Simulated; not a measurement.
**TaSi2N4 bilayer (AB) in a perpendicular field**

Aim: how the TaSi2N4 bilayer (AB) screens a field along its normal, and what the field does to its bands. A positive field points along +c.

Calculated with an electronic-structure code; plane-wave DFT, PBE-D3(BJ), built-in PAW, in the first sound run; inputs show where later runs differ.

This is a report of a sequence of runs, with most program output left out.

## (1) The starting structure

The cell holds 14 atoms: 8 N, 4 Si and 2 Ta. Its edges and angles: a = 2.920 Å, b = 2.920 Å, c = 66.755 Å, α = 90.0°, β = 90.0°, γ = 120.0°. Regions: layer 1: TaSi2N4, 7 atoms (4 N, 2 Si and 1 Ta); layer 2: TaSi2N4, 7 atoms (4 N, 2 Si and 1 Ta). Vacuum lies along c.

Structure file:

```xyz
14
Lattice="2.9200 0.0000 0.0000 -1.4600 2.5288 0.0000 0.0000 0.0000 66.7553" Properties=species:S:1:pos:R:3
N     0.0000    0.0000   24.4500
Si    0.0000    1.6859   24.9194
N     0.0000    1.6859   26.6694
Ta    0.0000    0.0000   28.1138
N     0.0000    1.6859   29.5582
Si    0.0000    1.6859   31.3082
N     0.0000    0.0000   31.7776
N     0.0000    1.6859   34.9776
Si    1.4600    0.8429   35.4471
N     1.4600    0.8429   37.1971
Ta    0.0000    1.6859   38.6415
N     1.4600    0.8429   40.0859
Si    1.4600    0.8429   41.8359
N     0.0000    1.6859   42.3053
```

## (2) Relaxing the slab

The starting cell is a guess, so the in-plane lattice and the atoms are relaxed first, with the slab cut off from its images along the normal.

input.yaml

```yaml
crystal:
  lattice:
    - [2.92, 0.0, 0.0]
    - [-1.46, 2.5287941791, 0.0]
    - [0.0, 0.0, 66.7552949306]
  atoms:
    - { symbol: "N", position: [0.0, 0.0, 0.3662630811] }
    - { symbol: Si, position: [0.3333333333, 0.6666666667, 0.3732952166] }
    - { symbol: "N", position: [0.3333333333, 0.6666666667, 0.3995103655] }
    - { symbol: Ta, position: [0.0, 0.0, 0.4211474724], spin: 1.0 }
    - { symbol: "N", position: [0.3333333333, 0.6666666667, 0.4427845793] }
    - { symbol: Si, position: [0.3333333333, 0.6666666667, 0.4689997283] }
    - { symbol: "N", position: [0.0, 0.0, 0.4760318638] }
    - { symbol: "N", position: [0.3333333333, 0.6666666667, 0.5239681362] }
    - { symbol: Si, position: [0.6666666667, 0.3333333333, 0.5310002717] }
    - { symbol: "N", position: [0.6666666667, 0.3333333333, 0.5572154207] }
    - { symbol: Ta, position: [0.3333333333, 0.6666666667, 0.5788525276], spin: -1.0 }
    - { symbol: "N", position: [0.6666666667, 0.3333333333, 0.6004896345] }
    - { symbol: Si, position: [0.6666666667, 0.3333333333, 0.6267047834] }
    - { symbol: "N", position: [0.3333333333, 0.6666666667, 0.6337369189] }
  periodic: [true, true, false]
magnetization:
  spin_polarized: true
kpoints:
  mp_grid: { grid: [12, 12, 1] }
hamiltonian:
  xc: pbe
  dispersion: d3bj
scf:
  occupations: { method: fermi_dirac, width: 0.05 }
  convergence: { dr2_threshold: 1.0e-09 }
relax:
  f_tol: 0.004
  max_steps: 90
  cell: {}
output:
  write_potential: true
  write_density: true
  volumetric_format: npy
```

Command:

```sh
dft run input.yaml --threads 4 --pin off --max-ram 12288MiB --backend cpu --events-out ev --progress --plain --runs-dir out
```

Wall time 6.7 min (4 threads of Intel Xeon Platinum 8488C (Sapphire Rapids), shared host); peak memory 1.6 GiB; 26 min of CPU time.

Step by step:

```
step  energy less that of the first step (eV)  largest force component (eV/Å)  volume (Å³)
   1                                   0.0000                          3.3760       492.93
   2                                  -1.4964                          0.4813       497.36
   3                                  -1.5505                          0.2906       501.57
   4                                  -1.5708                          0.1210       503.39
   5                                  -1.5720                          0.0381       503.18
   6                                  -1.5726                          0.0236       503.09
   7                                  -1.5727                          0.0094       503.07
   8                                  -1.5727                          0.0021       503.04
  9*                                  -1.5831                          0.0024       503.04
  10                                  -1.5829                          0.0034       503.28
 11*                                  -1.5832                          0.0034       503.28
```

Relaxation steps marked * repeat the geometry before them on a plane-wave basis chosen anew for their cell, so energy and pressure can jump there.

Forces are held to the 6 operations that the run works with; a distortion that breaks them can't arise in this run.

```
cell as run  before  after  change
      a (Å)   2.920  2.951  +1.0 %
      b (Å)   2.920  2.951  +1.0 %
```

The atoms that moved most (Å, along periodic axes as changes of fractional coordinates times the final cell, across vacuum about the mean position):

```
atom     dx     dy      dz  length
 Si2  0.000  0.000   0.507   0.507
  N3  0.000  0.000   0.506   0.506
Si13  0.000  0.000  -0.506   0.506
 N12  0.000  0.000  -0.506   0.506
  N1  0.000  0.000   0.473   0.473
 N14  0.000  0.000  -0.471   0.471
 Ta4  0.000  0.000   0.320   0.320
Ta11  0.000  0.000  -0.318   0.318
```

Final coordinates:

```cif
data_structure
_symmetry_space_group_name_H-M 'P 1'
_symmetry_Int_Tables_number 1
_cell_length_a 2.9505
_cell_length_b 2.9505
_cell_length_c 66.7553
_cell_angle_alpha 90.000
_cell_angle_beta 90.000
_cell_angle_gamma 120.000
_cell_volume 503.28
loop_
_atom_site_label
_atom_site_type_symbol
_atom_site_fract_x
_atom_site_fract_y
_atom_site_fract_z
_atom_site_occupancy
N1 N 0.00000 0.00000 0.37334 1
Si2 Si 0.33333 0.66667 0.38089 1
N3 N 0.33333 0.66667 0.40710 1
Ta4 Ta 0.00000 0.00000 0.42594 1
N5 N 0.33333 0.66667 0.44474 1
Si6 Si 0.33333 0.66667 0.47096 1
N7 N 0.00000 0.00000 0.47835 1
N8 N 0.33333 0.66667 0.52154 1
Si9 Si 0.66667 0.33333 0.52909 1
N10 N 0.66667 0.33333 0.55525 1
Ta11 Ta 0.33333 0.66667 0.57409 1
N12 N 0.66667 0.33333 0.59292 1
Si13 Si 0.66667 0.33333 0.61912 1
N14 N 0.33333 0.66667 0.62668 1
```

Numbers from this step:

```yaml
energy_at_zero_smearing: -25496.9286 eV
total_moment: 0.03507 μB
```

Site moment by atom:

```
atom  site moment (μB)
  N1             0.008
 Si2             0.003
  N3             0.011
 Ta4             0.240
  N5             0.012
 Si6             0.003
  N7             0.008
  N8            -0.007
 Si9            -0.003
 N10            -0.011
Ta11            -0.229
 N12            -0.011
Si13            -0.003
 N14            -0.007
```

The lattice constant a goes from 2.920 to 2.951 Å.

## (3) Atoms held, field 0

A sawtooth potential applies the field, turning back in the middle of the vacuum. With the dipole correction the typed value is the field outside the slab. The induced dipole is small, so the SCF threshold is tight.

The cell differs from the one that the last finished run ended in (c 66.755 → 34.911 Å).

input.yaml

```yaml
crystal:
  lattice:
    - [2.9505042687, 0.0, 0.0]
    - [-1.4752521343, 2.5552116506, 0.0]
    - [0.0, 0.0, 34.9112119457]
  atoms:
    - { symbol: "N", position: [0.0, 0.0, 0.2577968366], spin: 0.01 }
    - { symbol: Si, position: [0.3333333333, 0.6666666667, 0.272233748] }
    - { symbol: "N", position: [0.3333333333, 0.6666666667, 0.3223381985], spin: 0.01 }
    - { symbol: Ta, position: [0.0, 0.0, 0.3583605807], spin: 0.24 }
    - { symbol: "N", position: [0.3333333333, 0.6666666667, 0.3943198145], spin: 0.01 }
    - { symbol: Si, position: [0.3333333333, 0.6666666667, 0.4444520433] }
    - { symbol: "N", position: [0.0, 0.0, 0.4585893573], spin: 0.01 }
    - { symbol: "N", position: [0.3333333333, 0.6666666667, 0.5411744796], spin: -0.01 }
    - { symbol: Si, position: [0.6666666667, 0.3333333333, 0.5556016705] }
    - { symbol: "N", position: [0.6666666667, 0.3333333333, 0.6056198693], spin: -0.01 }
    - { symbol: Ta, position: [0.3333333333, 0.6666666667, 0.6416453101], spin: -0.23 }
    - { symbol: "N", position: [0.6666666667, 0.3333333333, 0.6776527649], spin: -0.01 }
    - { symbol: Si, position: [0.6666666667, 0.3333333333, 0.7277630499] }
    - { symbol: "N", position: [0.3333333333, 0.6666666667, 0.7422031634], spin: -0.01 }
magnetization:
  spin_polarized: true
kpoints:
  mp_grid: { grid: [18, 18, 1] }
  band_path:
    path: [[0, 0, 0], [0.5, 0, 0], [0.33333333, 0.33333333, 0], [0, 0, 0]]
    npoints: 16
hamiltonian:
  xc: pbe
  dispersion: d3bj
scf:
  occupations: { method: fermi_dirac, width: 0.05 }
  convergence: { dr2_threshold: 1.0e-10 }
efield:
  axis: 3
  dipole_correction: true
  ramp_position: 0.97
  ramp_width: 0.06
  amplitude: 0
output:
  dos: { projected: true, e_range: [-6, 5] }
  bader: true
  write_potential: true
  write_density: true
  volumetric_format: npy
  elf: true
```

Run time: 2 min. Hardware: 4 threads; peak memory 1.5 GiB; 8 min of CPU time.

This step gave:

- energy at zero smearing: -25496.9319 eV
- total moment: 0.03178 μB
- work function, upper face: 5.317 eV
- dipole along the normal: -5.37e-4 e·Å

Running mean over a fixed 2.8 Å (it still follows the layers) of the planar mean; the ramp of the sawtooth is left out. Table of electron's electrostatic potential energy less the Fermi level by z:

z (Å), electron's electrostatic potential energy less the Fermi level (eV) and a bar from the least value:
```
        4        5.3 ##############################
        5        5.3 ##############################
        6        5.3 ##############################
        7        4.7 #############################
        8       -1.9 ##################
        9       -7.7 ########
       10       -9.8 ####
       11       -8.5 ######
       12      -11.8 #
       13      -11.8 
       14       -8.5 ######
       15       -9.9 ####
       16       -7.8 #######
       17       -2.9 ################
       18       -3.5 ###############
       19       -8.0 #######
       20       -9.9 ####
       21       -8.7 ######
       22      -12.1 
       23      -11.5 #
       24       -8.3 ######
       25       -9.7 ####
       26       -7.5 ########
       27       -1.0 ###################
       28        4.9 #############################
       29        5.3 ##############################
       30        5.3 ##############################
       31        5.3 ##############################
```

The density of states has structure finer than the step of the table below, so its rows give means over 0.2 eV, whole bins alone (the curve runs from -6 to 1.99 eV). Peaks (eV: height): total -5.59: 14.2, -5.48: 17.4, -3.05: 11.8, -2.36: 17.1, -2.17: 16.0, -2.09: 12.9, -1.97: 10.3; up -5.59: 7.22, -5.48: 8.83, -3.05: 6.19, -2.44: 6.54, -2.36: 8.59, -2.17: 7.58, -2.09: 6.85; down -5.48: 8.59, -3.57: 5.31, -3.27: 4.86, -3.05: 5.59, -2.36: 8.56, -2.17: 8.39, -2.09: 6.02.

Table of density of states by energy, zero at the Fermi level; means over each step; values in states/eV a cell:

```
energy (eV)    total      up     down
       -5.8     7.57    3.82     3.75
       -5.6     10.9    5.40     5.45
       -5.4     12.6    6.34     6.28
       -5.2     6.95    3.47     3.48
       -5.0     6.19    3.09     3.10
       -4.8     7.09    3.54     3.54
       -4.6     5.53    2.76     2.77
       -4.4     4.60    2.30     2.30
       -4.2     4.55    2.28     2.27
       -4.0     4.55    2.28     2.27
       -3.8     4.53    2.27     2.26
       -3.6     7.86    3.95     3.91
       -3.4     7.45    3.71     3.74
       -3.2     7.50    3.74     3.76
       -3.0     8.26    4.12     4.15
       -2.8     7.66    3.85     3.81
       -2.6     7.55    3.84     3.71
       -2.4     12.4    6.15     6.26
       -2.2     11.3    5.70     5.63
       -2.0     8.25    4.23     4.02
       -1.8     2.35    1.18     1.17
       -1.6     1.82   0.908    0.910
       -1.4    0.909   0.446    0.463
       -1.2        0       0        0
       -1.0        0       0        0
       -0.8    0.127  0.0660   0.0607
       -0.6     4.73    2.29     2.44
       -0.4     2.03   0.993     1.04
       -0.2     1.29   0.633    0.652
        0.0     4.53    2.36     2.17
        0.2     3.15    1.52     1.64
        0.4     1.88   0.939    0.945
        0.6     1.17   0.554    0.619
        0.8    0.606   0.298    0.308
        1.0    0.458   0.223    0.235
        1.2  0.00481       0  0.00481
        1.4        0       0        0
```

Projected DOS per atom over height of the atomic layer and energy from the Fermi level. Layers: N Si N Ta N Si N N Si N Ta N Si N from below.

Values in states/eV, 22 rows by 14 columns, each cell a mean:
```
0.00 0.00 0.00 0.00 0.00 0.00 0.00 0.00 0.00 0.00 0.00 0.00 0.00 0.00
0.00 0.00 0.00 0.00 0.00 0.00 0.00 0.00 0.00 0.00 0.00 0.00 0.00 0.00
0.00 0.01 0.01 0.10 0.01 0.01 0.01 0.00 0.01 0.01 0.09 0.01 0.01 0.00
0.01 0.01 0.03 0.30 0.03 0.01 0.01 0.01 0.01 0.03 0.30 0.03 0.01 0.01
0.02 0.02 0.07 0.81 0.08 0.02 0.02 0.02 0.02 0.07 0.79 0.07 0.02 0.02
0.03 0.02 0.12 1.36 0.13 0.02 0.04 0.04 0.02 0.13 1.41 0.13 0.02 0.04
0.02 0.01 0.08 0.72 0.08 0.01 0.02 0.02 0.01 0.08 0.77 0.08 0.01 0.02
0.03 0.02 0.09 0.86 0.09 0.02 0.04 0.03 0.01 0.08 0.79 0.08 0.01 0.03
0.00 0.00 0.00 0.00 0.00 0.00 0.00 0.00 0.00 0.00 0.00 0.00 0.00 0.00
0.15 0.00 0.13 0.01 0.14 0.00 0.16 0.14 0.00 0.12 0.01 0.13 0.00 0.15
0.32 0.01 0.40 0.07 0.46 0.01 0.51 0.47 0.01 0.44 0.07 0.42 0.01 0.35
1.18 0.04 1.37 0.35 1.25 0.03 1.23 1.16 0.03 1.27 0.35 1.37 0.04 1.19
0.92 0.04 1.16 0.49 1.22 0.04 0.60 0.62 0.04 1.25 0.49 1.17 0.04 0.91
0.71 0.05 0.96 0.53 0.87 0.04 0.57 0.58 0.04 0.86 0.53 0.99 0.05 0.73
0.60 0.06 0.93 0.61 0.94 0.05 0.62 0.65 0.05 0.92 0.61 0.89 0.06 0.58
0.40 0.06 0.81 0.50 0.90 0.07 0.53 0.55 0.07 0.90 0.50 0.80 0.06 0.39
0.42 0.07 0.47 0.32 0.47 0.06 0.36 0.38 0.06 0.48 0.31 0.47 0.07 0.43
0.55 0.11 0.33 0.34 0.33 0.10 0.52 0.53 0.10 0.33 0.34 0.33 0.11 0.55
0.67 0.20 0.51 0.45 0.50 0.19 0.66 0.66 0.19 0.50 0.45 0.51 0.21 0.67
0.81 0.25 0.39 0.36 0.38 0.23 0.75 0.76 0.23 0.38 0.36 0.39 0.26 0.83
1.19 0.44 0.98 0.70 0.99 0.46 1.25 1.24 0.45 0.98 0.69 0.99 0.43 1.17
0.59 0.29 0.82 0.57 0.81 0.27 0.57 0.56 0.27 0.80 0.56 0.83 0.29 0.59
```
Columns: height of the atomic layer (Å) from 9 to 25.9 (not evenly spaced); rows upwards: energy from the Fermi level (eV) from -5.96 to 1.96.

Projected DOS per atom, spin up over height of the atomic layer and energy from the Fermi level. Layers: N Si N Ta N Si N N Si N Ta N Si N from below.

Ten even steps from '_' (0.00 states/eV) to '@' (1.10 states/eV), each cell a mean:
```
____________________________
____________________________
____________________________
____________________::______
______..____________++______
______::____________@@______
______**____________________
______##____________________
____________________________
____________________________
..__..__..__::::__::__::__..
++__++..++__++++__**..**__++
==__++::++__::::__++::++__--
--__==::--__::::__==::==__--
::__==::==__::::__==::--__::
::__--::==__::::__--::--__..
..__::..::__....__::..::__::
::__......__::::__......__::
::__::::::__::--__::::::__--
--..........----..........--
++::==--==::++++::==--==..++
::..--::--..::::..--::--..::
```
Columns: height of the atomic layer (Å) from 9 to 25.9 (not evenly spaced); rows upwards: energy from the Fermi level (eV) from -5.96 to 1.96.

Projected DOS per atom, spin down over height of the atomic layer and energy from the Fermi level. Layers: N Si N Ta N Si N N Si N Ta N Si N from below.

Ten even steps from '0' (0.00 states/eV) to '9' (1.06 states/eV), each cell a mean:
```
00000000000000
00000000000000
00000000000000
00020000000000
00060000001000
00090000002000
00000000007000
00000000007000
00000000000000
00000000000000
10202022010101
50616055051505
40525023052504
30424022032403
20424023042402
10323022042402
20212011021201
20111022011102
30222033022203
31211133111113
52434255243425
21323122132312
```
Columns: height of the atomic layer (Å) from 9 to 25.9 (not evenly spaced); rows upwards: energy from the Fermi level (eV) from -5.96 to 1.96.

Deep bands are left out, so band numbers here count from the lowest band kept and differ from the log's. The electronic bands at the labelled points (eV, zero at the Fermi level; # counts the bands kept):

```
  point  up #21  up #22  up #23  up #24  down #21  down #22  down #23  down #24
      Γ   -2.15   -1.96    0.53    1.08     -2.16     -1.96      0.55      1.09
halfway   -2.37   -2.08   -0.48    0.20     -2.37     -2.07     -0.46      0.21
      M   -1.93   -1.87   -0.67   -0.01     -1.93     -1.88     -0.66      0.01
halfway   -1.82   -1.72   -0.34    0.33     -1.83     -1.71     -0.32      0.34
      K   -1.40   -1.37    0.10    0.81     -1.41     -1.36      0.13      0.82
halfway   -2.38   -2.08   -0.59    0.10     -2.39     -2.07     -0.57      0.10
      Γ   -2.15   -1.96    0.53    1.08     -2.16     -1.96      0.55      1.09
```

Spin density in the ca plane at fractional y = 0.667, with atoms of Si and N and Ta within 0.2 Å of it.

Ten even steps from '0' (-0.01 e/Å³) to '9' (0.10 e/Å³), each cell a mean:
```
00000000000000000001112795211100000000000000
00000000000000000001112795211100000000000000
00000000000000000011112563111110000000000000
00000000000000000111111221111111000000000000
00000000000000000111110010012111000000000000
00000000000000000111110000012111000000000000
00000000000000000111111221011111000000000000
00000000000000000111111463111110000000000000
```
Columns run along c (16.0 Å, from fractional 0.11 to 0.57 of the cell), rows up along a (3.0 Å). Atoms in or near the plane, at fractional coordinates: Si at (0.27, 0.33), N at (0.32, 0.33), N at (0.39, 0.33), Si at (0.44, 0.33), N at (0.54, 0.33).

Electrostatic potential energy in the ca plane at fractional y = 0.667, with atoms of Si and N and Ta within 0.2 Å of it. With pseudopotentials it is smooth inside the atoms' cores, unlike the true potential.

Ten even steps from '0' (-58 eV) to '9' (10 eV), each cell a mean:
```
99999999999999888999987656899999889999999877
99999999999999888999987656899999889999999877
99999999999999877899988767889988778999999888
99999999999998633587558888756874347899998557
99999999999997300364016888401651004899995015
99999999999997300364006888301551004899994005
99999999999998522587458888745874236899997447
99999999999999877899988777889987778999999888
```
Columns run along c (16.0 Å, from fractional 0.11 to 0.57 of the cell; values clipped at the 3rd and 97th percentile), rows up along a (3.0 Å). Atoms in or near the plane, at fractional coordinates: Si at (0.27, 0.33), N at (0.32, 0.33), N at (0.39, 0.33), Si at (0.44, 0.33), N at (0.54, 0.33).

Valence density in the ca plane at fractional y = 0.667, with atoms of Si and N and Ta within 0.2 Å of it. It is the smooth field of the valence electrons, not physical close to the nuclei.

Ten steps, logarithmic in the rise over the least value, from '0' (0.0 e/Å³) to '9' (3.4 e/Å³), each cell a mean:
```
00000000000000000013566543334567654333456653
00000000000000000013566543334567654333456653
00000000000000000013456544456566656544456543
00000000000000000012455556788755578875555542
00000000000000000012343357899865689987533432
00000000000000000012343357899865689987533432
00000000000000000012455456788755578876545542
00000000000000000013456544566656566654456543
```
Columns run along c (16.0 Å, from fractional 0.04 to 0.49 of the cell), rows up along a (3.0 Å). Atoms in or near the plane, at fractional coordinates: Si at (0.27, 0.33), N at (0.32, 0.33), N at (0.39, 0.33), Si at (0.44, 0.33).

The work function of the upper face is 5.32 eV.

## (4) Atoms held, field 0.1 V/Å

Edit input.yaml of step 3 so:

```diff
@@ -36,8 +36,6 @@
   dipole_correction: true
-  ramp_position: 0.97
-  ramp_width: 0.06
-  amplitude: 0
+  ramp_position: 0.9545
+  ramp_width: 0.0911
+  amplitude: 0.1
 output:
-  dos: { projected: true, e_range: [-6, 5] }
-  bader: true
   write_potential: true
@@ -45,2 +43 @@
   volumetric_format: npy
-  elf: true
```

Elapsed: 82 s, on 4 threads; peak memory 1.5 GiB; 5.4 min of CPU time.

The dipole is 0.0740 e·Å.

## (5) Atoms held, field -0.1 V/Å

Edit input.yaml of step 4 so:

```diff
@@ -38,3 +38,3 @@
   ramp_width: 0.0911
-  amplitude: 0.1
+  amplitude: -0.1
 output:
```

Elapsed: 84 s, on 4 threads; peak memory 1.5 GiB.

The dipole is -0.0751 e·Å.

## (6) Atoms held, field 0.5 V/Å

Edit input.yaml of step 5 so:

```diff
@@ -36,5 +36,5 @@
   dipole_correction: true
-  ramp_position: 0.9545
-  ramp_width: 0.0911
-  amplitude: -0.1
+  ramp_position: 0.9077
+  ramp_width: 0.1847
+  amplitude: 0.5
 output:
```

Elapsed: 80 s, on 4 threads; peak memory 1.5 GiB.

The dipole is 0.372 e·Å.

## (7) Atoms held, field -0.3 V/Å

Edit input.yaml of step 6 so:

```diff
@@ -36,6 +36,8 @@
   dipole_correction: true
-  ramp_position: 0.9077
-  ramp_width: 0.1847
-  amplitude: 0.5
+  ramp_position: 0.9524
+  ramp_width: 0.0952
+  amplitude: -0.3
 output:
+  dos: { projected: true, e_range: [-6, 5] }
+  bader: true
   write_potential: true
@@ -43 +45,2 @@
   volumetric_format: npy
+  elf: true
```

Wall time 1.8 min (4 threads); peak memory 1.5 GiB.

The dipole is -0.224 e·Å.

(Continued in part 2 of 2.)

[Logs are printed without paths, hosts, clocks, repeated set-up lines and the standing remarks that a program may print on its own settings, such as how far it seeks lower states.]

[Hosts, paths, dates, database ids (printed as entryN), source tags and the programs' standing remarks are cut or masked in the printed files.]

[Maps of the electrostatic potential energy from the program leave out the sawtooth potential of an applied field or a dipole correction, so their vacuum need not be flat; planar profiles and work functions include it.]

[The density of states shown here was stored with 400 of the rows of the run's finer table, so its peaks can read low, often by over a quarter, or be missed, and its means over a window can be off by a tenth or more.]
